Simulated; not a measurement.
Entries from a set of simulations; values are calculated unless marked as measured.

**TlBr3 (model cell, started as ReO3 type): phonons and vibrational spectra**

Symmetry: Pm-3m, No. 221, cubic system. Conventional cell: a = 5.518 Å, b = 5.518 Å, c = 5.518 Å, α = 90.00°, β = 90.00°, γ = 90.00°. Tl has 6 Br at 2.76 Å nearest. Nearest to Br lie 2 Tl at 2.76 Å. Farther neighbours and most contacts between anions are not listed.

```yaml
method: DFT PBEsol, scalar-relativistic, plane waves, norm-conserving pseudopotentials
program: unnamed code
settings_of_one_run: cutoff 843.553 eV, 8×8×8 k-mesh, 2×2×2 q-mesh, Methfessel-Paxton occupations, smearing width 0.2 eV
cost: 2 runs, 8.4 min in all on 4 threads of AMD EPYC 7R13 (Zen 3), shared host (the runs of this entry)
notes: The structure was built from a prototype and need not be the compound’s stable phase. The program’s warnings: eigensolver not converged and vibrations at or below zero. With no gap, or one that is small against the smearing, the frequencies hang on the k mesh and the smearing, most of all near Kohn anomalies. A semilocal functional can close a gap that the real compound would have, so the metallic treatment may be an artefact of the level. Spin-orbit coupling is left out, which can matter for the heavy elements here. A phonon run warned that its eigensolver left some bands unconverged in a pass. The starting cell was built on a prototype and not taken from a measurement, so the phase need not exist. These are harmonic frequencies at zero temperature: anharmonic shifts, linewidths and thermal expansion are left out.
space_group_within_0p01_a: Pm-3m
volume_per_atom: 42.0 Å³
electronic_character: no gap on this mesh
highest_optical_mode_at_the_zone_centre_no_lo_to_term: 146 cm⁻¹
lowest_optical_zone_centre_mode: -47.7 cm⁻¹
lowest_mode_on_the_q_mesh_acoustic_modes_at_gamma_apart: -49.8 cm⁻¹
highest_frequency_on_the_path_or_at_a_solved_wavevector: 158 cm⁻¹
imaginary_modes_on_the_2x2x2_q_mesh: yes
```

Modes are clearly imaginary (beyond 10i cm⁻¹) at 4 of the 4 irreducible wavevectors, most at q = (0, 0, -0.5) (49.8i cm⁻¹), so this structure is not a minimum of the energy. The optical modes at Γ span -48 to 146 cm⁻¹ (negative means imaginary).

[Logs are printed without paths, hosts, clocks, repeated set-up lines and the standing remarks that a program may print on its own settings, such as how far it seeks lower states.]

[Hosts, paths, dates, database ids (printed as entryN), source tags and the programs' standing remarks are cut or masked in the printed files.]
